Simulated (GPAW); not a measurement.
# zinc-blende (ZnS)₁₋ₓ(CdS)ₓ at x = 1: the S K absorption edge, part 2 of 2

What does the S K edge look like in zinc-blende (ZnS)₁₋ₓ(CdS)ₓ at x = 1?

GPAW 26.7.0; X-ray absorption from dipole matrix elements to empty bands, plane-wave PAW PBE.

So far. Step 2 (The field without a hole): The mesh shows a gap of 1.14 eV. The excited electron is kept all the same, so that all members of the series, with or without a gap, are treated alike.

## 4. Spectrum with XCH, S atom 2

The holes are 8.2 Å apart. In GPAW the data set carries the hole's charge, so charge=0 means a charged cell and charge=-1 a neutral one. The excited electron is kept in the cell, where it fills the lowest empty states and screens the hole. After the field has converged, empty bands are computed with the density fixed and the dipole matrix elements are summed.

The absorber has 4 Cd at 2.52 Å (tetrahedral).

File xas.py:

```python
import numpy as np
from ase import Atoms
from ase.parallel import parprint, paropen
from gpaw import GPAW, PW, FermiDirac, Mixer, MixerDif, setup_paths
from gpaw.test import gen
setup_paths.insert(0, '.')
gen('S', name='fch1s', xcname='PBE', corehole=(1, 0, 1), write_xml=True)
from gpaw.mpi import world
world.barrier()

atoms = Atoms('CdSCdSCdSCdSCdSCdSCdSCdS',
    cell=[[0, 5.82, 5.82],
     [5.82, 0, 5.82],
     [5.82, 5.82, 0]],
    scaled_positions=[[0, 0, 0],
     [0.125, 0.125, 0.125],
     [0, 0, 0.5],
     [0.125, 0.125, 0.625],
     [0, 0.5, 0],
     [0.125, 0.625, 0.125],
     [0, 0.5, 0.5],
     [0.125, 0.625, 0.625],
     [0.5, 0, 0],
     [0.625, 0.125, 0.125],
     [0.5, 0, 0.5],
     [0.625, 0.125, 0.625],
     [0.5, 0.5, 0],
     [0.625, 0.625, 0.125],
     [0.5, 0.5, 0.5],
     [0.625, 0.625, 0.625]],
    pbc=True)
atoms.calc = calc = GPAW(legacy_gpaw=True, mode=PW(400, force_complex_dtype=True), xc='PBE', setups={1: 'fch1s'},
    kpts={'size': (3, 3, 3), 'gamma': True}, occupations=FermiDirac(0.04),
    charge=-1, mixer=Mixer(0.1, 5, 50), maxiter=150,
    convergence={'density': 0.0001, 'eigenstates': 1e-6}, txt='scf.txt')
energy = atoms.get_potential_energy() + calc.get_reference_energy()
ef = calc.get_fermi_level()
out = dict(energy=energy, fermi=ef, forces=atoms.get_forces().tolist())
parprint(f'all-electron energy {energy:.4f} eV, Fermi level {ef:.4f} eV')
ev = np.array([[calc.get_eigenvalues(k, s) for k in range(len(calc.get_ibz_k_points()))] for s in range(calc.get_number_of_spins())])
out['homo'], out['lumo'], out['counts'] = ev[ev < ef].max(), ev[ev > ef].min(), sorted(set((ev < ef).sum((0, 2)).tolist()))
out['filled'] = (ev[:, 0] < ef).sum(1).tolist()

from ase.units import Ha
from gpaw.xas import dipole_matrix_elements
nb = int(calc.get_number_of_electrons() / 2) + 201
top, nb = nb, nb + 8 + nb // 12
nscf = calc.fixed_density(kpts={'size': (4, 4, 4), 'gamma': True}, nbands=nb,
    convergence={'bands': top, 'eigenstates': 5e-3}, maxiter=60, txt='nscf.txt')
cell = atoms.cell.array
ops = [cell.T @ U.T @ np.linalg.inv(cell.T) for U in nscf.wfs.kd.symmetry.op_scc]
filled = [72]  # bands filled in the ground state, by spin
E = np.arange(-6, 30, 0.1)
fwhm = np.interp(E, [4, 25], [0.9, 3.5])
Y, X, zero, highest = 0, 0, 1e9, 1e9
for spin in range(nscf.get_number_of_spins()):
    wfs = nscf.wfs
    mine = wfs.bd.get_slice()  # this rank's bands
    A = dipole_matrix_elements(wfs.setups[1])
    eps = np.zeros((wfs.kd.nibzkpts, nb))
    d = np.zeros((3, A.shape[1], wfs.kd.nibzkpts, nb), complex)
    for kpt in wfs.kpt_u:
        if kpt.s == spin and 1 in kpt.P_ani:
            eps[kpt.k, mine] = kpt.eps_n * Ha
            d[:, :, kpt.k, mine] = (kpt.weight * wfs.nspins / 2) ** 0.5 * np.inner(A, kpt.P_ani[1])
    world.sum(eps)
    world.sum(d)
    T = np.einsum('amkn,bmkn->abkn', d, d.conj()).real
    T = sum(np.einsum('ai,ijkn,bj->abkn', R, T, R) for R in ops) / len(ops)
    empty = np.ones_like(eps, bool) & (np.arange(nb) >= filled[spin])
    zero, highest = min(zero, eps[empty].min()), min(highest, eps[:, top - 1].min())
    lines = [(eps, T, empty)] if spin == 0 else lines + [(eps, T, empty)]
for eps, T, empty in lines:
    f = np.einsum('aakn->akn', T).reshape(3, -1)
    x = eps.ravel() - zero
    w = np.interp(x, E, fwhm) / 2.35482
    g = np.exp(-0.5 * ((E[:, None] - x) / w) ** 2) / (w * (2 * np.pi) ** 0.5)
    Y = Y + (f * empty.ravel()) @ g.T
    X = X + (f * ~empty.ravel()) @ g.T
out.update(E=E.round(2).tolist(), xas=Y.tolist(), xes=X.tolist(), zero=zero, valid=highest - zero, nk=len(eps), nb=nb)
for i in range(0, len(E), 10):
    parprint(f'{E[i]:7.2f}', *(f'{v:10.3e}' for v in Y[:, i]))
import json
with paropen('out.json', 'w') as f:
    json.dump(out, f)
```

Launch:

```console
$ OMP_NUM_THREADS=1 mpirun -n 4 gpaw python xas.py
```

Numbers of over 12 decimals in the logs are rounded to 6 here.

The log of the run:

```text
Input parameters:
  charge: -1
  convergence: {density: 0.0001,
                eigenstates: 1e-06}
  kpts: {gamma: True,
         size: (3, 3, 3)}
  maxiter: 150
  mixer: {backend: pulay,
          beta: 0.1,
          method: separate,
          nmaxold: 5,
          weight: 50}
  mode: {ecut: 400.0,
         force_complex_dtype: True,
         name: pw}
  occupations: {fixmagmom: False,
                name: fermi-dirac,
                width: 0.04}
  setups: {1: fch1s}
  xc: PBE

Initialize ...

[... PAW data sets ...]

Reference energy: -1301751.760043  # eV

Spin-paired calculation

[... convergence settings ...]
Symmetries present (total): 6
  [... symmetry matrices ...]

27 k-points: 3 x 3 x 3 Monkhorst-Pack grid
6 k-points in the irreducible part of the Brillouin zone
       k-points in crystal coordinates                weights
   0:     0.00000000    0.00000000    0.00000000          1/27
   1:     0.33333333    0.00000000   -0.33333333          6/27
   2:     0.33333333    0.00000000    0.00000000          6/27
   3:     0.33333333    0.33333333   -0.33333333          6/27
   4:     0.33333333    0.33333333    0.00000000          6/27
   5:     0.33333333    0.33333333    0.33333333          2/27

Wave functions: Plane wave expansion
  Cutoff energy: 400.000 eV
  Number of coefficients (min, max): 7142, 7239
  Pulay-stress correction: 0.000000 eV/Ang^3 (de/decut=0.000000)
  Using FFTW library
  Wavefunction extrapolation:
    Improved wavefunction reuse through dual PAW basis

Occupation numbers: Fermi-Dirac:
  width: 0.0400  # eV

Eigensolver
   Davidson(niter=2)

Densities:
  Coarse grid: 40*40*40 grid
  Fine grid: 80*80*80 grid
  Total Charge: 0.000000

Density mixing:
  Method: separate
  Backend: pulay
  Linear mixing parameter: 0.1
  old densities: 5
  Width of damping distribution: 1.1
  Damping of long wavelength oscillations: 50

[... Hamiltonian set-up ...]
Number of atoms: 16
Number of atomic orbitals: 104
Number of bands in calculation: 91
Number of valence electrons: 145
Bands to converge: occupied

... initialized

Initializing position-dependent things.

Density initialized from atomic densities
Creating initial wave functions:
  91 bands from LCAO basis set

                              S

                     S   Cd
                       S
                Cd
              S             S
                  Cd
                   S
         Cd            Cd
                     S
              Cd
            S   Cd

       Cd

Atomic positions and initial magnetic moments

Positions:
   0 Cd     0.000000    0.000000    0.000000    ( 0.0000,  0.0000,  0.0000)
   1 S      1.455000    1.455000    1.455000    ( 0.0000,  0.0000,  0.0000)
   2 Cd     2.910000    2.910000    0.000000    ( 0.0000,  0.0000,  0.0000)
   3 S      4.365000    4.365000    1.455000    ( 0.0000,  0.0000,  0.0000)
   4 Cd     2.910000    0.000000    2.910000    ( 0.0000,  0.0000,  0.0000)
   5 S      4.365000    1.455000    4.365000    ( 0.0000,  0.0000,  0.0000)
   6 Cd     5.820000    2.910000    2.910000    ( 0.0000,  0.0000,  0.0000)
[...]
13 S      4.365000    4.365000    7.275000    ( 0.0000,  0.0000,  0.0000)
  14 Cd     5.820000    5.820000    5.820000    ( 0.0000,  0.0000,  0.0000)
  15 S      7.275000    7.275000    7.275000    ( 0.0000,  0.0000,  0.0000)

Unit cell:
           periodic     x           y           z      points  spacing
  1. axis:    yes    0.000000    5.820000    5.820000    40     0.1680
  2. axis:    yes    5.820000    0.000000    5.820000    40     0.1680
  3. axis:    yes    5.820000    5.820000    0.000000    40     0.1680

  Lengths:   8.230723   8.230723   8.230723
  Angles:   60.000000  60.000000  60.000000

Effective grid spacing dv^(1/3) = 0.1833

iter:   1   -67.002197
iter:   2   -64.327577   -1.59  -1.16
iter:   3   -60.339316   -1.03  -1.23
iter:   4   -60.316856   -2.51  -1.56
iter:   5   -60.295051c  -3.78  -1.56
iter:   6   -60.246925c  -2.53  -1.58
iter:   7   -60.229420c  -3.86  -2.42
iter:   8   -60.217529c  -2.59  -2.50
iter:   9   -60.201253c  -3.40  -2.53
iter:  10   -60.200847c  -4.64  -2.88
iter:  11   -60.200051c  -4.58  -3.14
iter:  12   -60.200031c  -5.83  -3.41
iter:  13   -60.200039c  -5.92  -3.48
iter:  14   -60.200040c  -7.10c -3.63
iter:  15   -60.200042c  -6.61c -3.70
iter:  16   -60.200044c  -7.60c -3.93
iter:  17   -60.200046c  -7.15c -4.01c

Converged after 17 iterations.

Dipole moment: (-21.377544, -21.377544, -21.377544) |e|*Ang

Energy contributions relative to reference atoms: (reference = -1301751.760043)

Kinetic:       +186.917855
Potential:     -172.428655
External:        +0.000000
XC:             -76.252377
Entropy (-ST):   -0.010084
Local:           +1.568171
SIC:             +0.000000
--------------------------
Free energy:    -60.205088
Extrapolated:   -60.200046

Showing only first 2 kpts
 Kpt  Band  Eigenvalues  Occupancy
  0    70      3.64918    2.00000
  0    71      3.64918    2.00000
  0    72      4.55152    2.00000
  0    73      6.33364    0.00583

  1    70      2.76537    2.00000
  1    71      3.31907    2.00000
  1    72      6.59557    0.00001
[...]
Fermi level: 6.10023

No gap
No difference between direct/indirect transitions

Forces in eV/Ang:
  0 Cd   -0.57574   -0.57574   -0.57574
  1 S     0.00012    0.00012    0.00012
  2 Cd    0.57572    0.57572   -0.57568
  3 S    -0.00004   -0.00004    0.04443
  4 Cd    0.57572   -0.57568    0.57572
  5 S    -0.00004    0.04443   -0.00004
  6 Cd    0.04393   -0.04398   -0.04398
[...]
13 S     0.00002    0.00002   -0.04449
 14 Cd    0.04398    0.04398    0.04398
 15 S    -0.00010   -0.00010   -0.00010
Scalar-relativistic atomic PBE calculation for S (Sulfur, Z=16)
Core hole in 1s state (1s occupation: 1.0)
450 radial gridpoints.
|------------------------------------------------|
|------------------------------------------------|
[... the atom generator's iteration count ...]

Energy contributions:
-------------------------
Kinetic:     +308.185547
XC:           -20.950884
Potential:   -594.586668
-------------------------
Total:       -307.352006

state      eigenvalue         ekin         rmax
-----------------------------------------------
1s^1.0 :   -94.934283   126.064227        0.062
2s^2.0 :    -9.388817    20.721762        0.372
2p^6.0 :    -7.534702    20.423216        0.303
3s^2.0 :    -1.143740     3.483173        1.293
3p^4.0 :    -0.718992     2.793039        1.390
-----------------------------------------------
(units: Bohr and Hartree)

Generating PAW setup
Kinetic energy of the core from tauc = 290.824512
Cutoffs:
rc(s)=1.840
rc(p)=1.850
rc(d)=1.700
rc(vbar)=1.720
rc(comp)=1.430
rc(nct)=1.850

Kinetic energy of the core states: 290.047046
Charge: 1.0
Core electrons: 9.0
Valence electrons: 6.0
Pseudo-core charge: 0.024184
Shape function alpha=4.890
Pseudo-electron charge 6.375793
state    eigenvalue         norm
--------------------------------
3s(2) :    -1.143740     1.241181
*s    :    -0.143740
3p(4) :    -0.718992     0.967312
*p    :     0.281008
*d    :     0.000000
--------------------------------

Diagonalizing with gridspacing h=0.050

state   all-electron     PAW
-------------------------------
3s:      -1.143740    -1.144551
3p:      -0.718992    -0.719674
*d:                   -0.150764
*f:                   -0.016520
-------------------------------
all-electron energy -1301811.9601 eV, Fermi level 6.1002 eV
[...]
27.00  2.700e-06  2.700e-06  2.700e-06
  28.00  2.522e-06  2.522e-06  2.522e-06
  29.00  2.450e-06  2.450e-06  2.450e-06
```

The job ended after 3.1 min (4 MPI ranks of Intel Xeon Platinum 8488C (Sapphire Rapids), shared host; peak memory 0.59 GiB).

The S K spectrum, S atom 2, excited-electron core hole (neutral cell) (energy from the bottom of the conduction band, which holds the excited electron; intensity scaled to a mean of 1 over the first 20 eV):

| E (eV) | intensity |
| --- | --- |
| -2.0 | 0.00 |
| -1.5 | 0.00 |
| -1.0 | 0.00 |
| -0.5 | 0.00 |
| 0.0 | 0.01 |
| 0.5 | 0.07 |
| 1.0 | 0.22 |
| 1.5 | 0.55 |
| 2.0 | 1.03 |
| 2.5 | 1.63 |
| 3.0 | 2.11 |
| 3.5 | 2.02 |
| 4.0 | 1.73 |
| 4.5 | 1.51 |
| 5.0 | 1.16 |
| 5.5 | 1.34 |
| 6.0 | 1.78 |
| 6.5 | 1.68 |
| 7.0 | 1.28 |
| 7.5 | 1.10 |
| 8.0 | 0.95 |
| 8.5 | 0.84 |
| 9.0 | 0.79 |
| 9.5 | 0.65 |
| 10.0 | 0.46 |
| 10.5 | 0.37 |
| 11.0 | 0.42 |
| 11.5 | 0.54 |
| 12.0 | 0.71 |
| 12.5 | 0.91 |
| 13.0 | 1.13 |
| 13.5 | 1.30 |
| 14.0 | 1.38 |
| 14.5 | 1.37 |
| 15.0 | 1.28 |
| 15.5 | 1.15 |
| 16.0 | 1.00 |
| 16.5 | 0.87 |
| 17.0 | 0.76 |
| 17.5 | 0.70 |
| 18.0 | 0.66 |
| 18.5 | 0.66 |
| 19.0 | 0.68 |
| 19.5 | 0.71 |
| 20.0 | 0.74 |
| 20.5 | 0.77 |
| 21.0 | 0.80 |
| 21.5 | 0.84 |
| 22.0 | 0.88 |
| 22.5 | 0.93 |
| 23.0 | 1.01 |
| 23.5 | 1.10 |
| 24.0 | 1.18 |
| 24.5 | 1.24 |
| 25.0 | 1.27 |
| 25.5 | 1.27 |
| 26.0 | 1.24 |
| 26.5 | 1.21 |
| 27.0 | 1.16 |
| 27.5 | 1.12 |
| 28.0 | 1.09 |
| 28.5 | 1.07 |
| 29.0 | 1.06 |
| 29.5 | 1.06 |

Main maxima below 24 eV (height): 3.2 eV (2.17), 6.2 eV (1.82) and 14.2 eV (1.39). A K edge sees empty p states on the absorber.

The total-energy difference is 2483.60 eV. One term is added: -16.94 eV, since the hole is spin-paired here and a spin-polarised one costs that much less in the free atom (computed apart). The photon energy is then 2466.66 eV. The functional leaves an error of a few eV in such absolute values.

## 5. What came out

```json
{"absorber and edge": "S K, atom 2 of the ground-state input (counted from 1)", "surroundings": "4 Cd at 2.52 Å (tetrahedral)", "highest intensity below 16 eV": "3.2 eV above the zero, height 2.17", "photon energy of the zero, with the added terms": "2466.7 eV (raw 2483.6 eV; uncertain by a few eV)"}
```

In words: The S K edge of atom 2, with 4 Cd at 2.52 Å (tetrahedral), has its highest intensity of the first 16 eV at 3.2 eV above the zero, near 2470 eV in photon energy (uncertain by a few eV), 2.2 times the mean level of the first 20 eV (Gaussian full width 0.9 eV up to 4 eV, rising linearly to 3.5 eV at 25 eV). The mesh is coarse (0.23 Å⁻¹ between points), so small maxima may be mesh ripples. Lifetime broadening is put in by hand, and intensities beyond about 20 eV depend on it and on the partial waves.

[Banner, clock and machine lines of the logs are left out without a mark of their own.]

[Logs are printed without paths, hosts, clocks, repeated set-up lines and the standing remarks that a program may print on its own settings, such as how far it seeks lower states.]

[Hosts, paths, dates, database ids (printed as entryN), source tags and the programs' standing remarks are cut or masked in the printed files.]

[Lists of maxima count a maximum above −3 eV only where it reaches 4 % of the highest in the window and stands out from its surroundings by 2 % of it (1.5 % where it reaches 55 %); shoulders and weaker maxima are passed over, and of the rest the first, up to two pre-edge ones and the few strongest are named.]
